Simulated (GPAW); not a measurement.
```cif
data_ti17o
_symmetry_space_group_name_H-M 'P 1'
_symmetry_Int_Tables_number 1
_cell_length_a 9.0000
_cell_length_b 9.0000
_cell_length_c 39.1000
_cell_angle_alpha 90.000
_cell_angle_beta 90.000
_cell_angle_gamma 90.000
_cell_volume 3167.10
loop_
_atom_site_label
_atom_site_type_symbol
_atom_site_fract_x
_atom_site_fract_y
_atom_site_fract_z
_atom_site_occupancy
Ti1 Ti 0.50000 0.50000 0.02941 1
Ti2 Ti 0.50000 0.50000 0.08824 1
Ti3 Ti 0.50000 0.50000 0.14706 1
Ti4 Ti 0.50000 0.50000 0.20588 1
Ti5 Ti 0.50000 0.50000 0.26471 1
Ti6 Ti 0.50000 0.50000 0.32353 1
Ti7 Ti 0.50000 0.50000 0.38235 1
Ti8 Ti 0.57224 0.50000 0.45190 1
Ti9 Ti 0.42904 0.50000 0.50000 1
O10 O 0.64340 0.50000 0.50000 1
Ti11 Ti 0.57224 0.50000 0.54810 1
Ti12 Ti 0.50000 0.50000 0.61765 1
Ti13 Ti 0.50000 0.50000 0.67647 1
Ti14 Ti 0.50000 0.50000 0.73529 1
Ti15 Ti 0.50000 0.50000 0.79412 1
Ti16 Ti 0.50000 0.50000 0.85294 1
Ti17 Ti 0.50000 0.50000 0.91176 1
Ti18 Ti 0.50000 0.50000 0.97059 1
_calc_subject 'A Ti chain with an O atom on top of one atom: relaxation, then transmission at several levels'
_calc_method 'GPAW LCAO, PAW setups; Landauer transmission from Green's functions with principal layers (ASE), zero bias (and 2 further levels or steps)'
_calc_program 'GPAW 26.7.0'
_calc_settings_of_one_run 'DZP basis, PBE, grid spacing 0.18 Å, smearing width 0.1 eV, energies (-2, 2, 0.025) eV, broadening 0.0001 eV, 1×1×2 SCF mesh, 10 k-points along the leads, period 11.5 Å, temperature 300 K, bias (0.1, 0.2, 0.5, 1, 1.5, 2) V'
_calc_cost '7 runs, 1.9 h in all on 1 thread of Arm Neoverse V1, shared host (the runs of this entry)'
_calc_notes 'This run has no spin polarisation, although Ti can carry a moment. The leads kept an estimated spacing and the cell its length, so the junction may be under some tension or compression. The geometry comes from the orbital basis, which tends to overbind, and kept the symmetry of the start, so a structure of lower symmetry may lie lower. The run had no spin polarisation, so a magnetic state, which chains and small molecules with open shells often have, wasn’t tested. The currents use the zero-bias T(E) throughout, which holds only while the bias is small against the distance to the nearest feature. Within about eight thermal energies of the Fermi level ln T(E) bends sharply from one computed energy to the next, or the lead’s channel count changes, so the thermal averages, above all the thermopower, rest on an interpolation that may be rough.'
_calc_conductance '1.29 G₀'
_calc_transmission_at_the_fermi_level_mean_of_the_spins '1.25'
```

[Logs are printed without paths, hosts, clocks, repeated set-up lines and the standing remarks that a program may print on its own settings, such as how far it seeks lower states.]

[Hosts, paths, dates, database ids (printed as entryN), source tags and the programs' standing remarks are cut or masked in the printed files.]
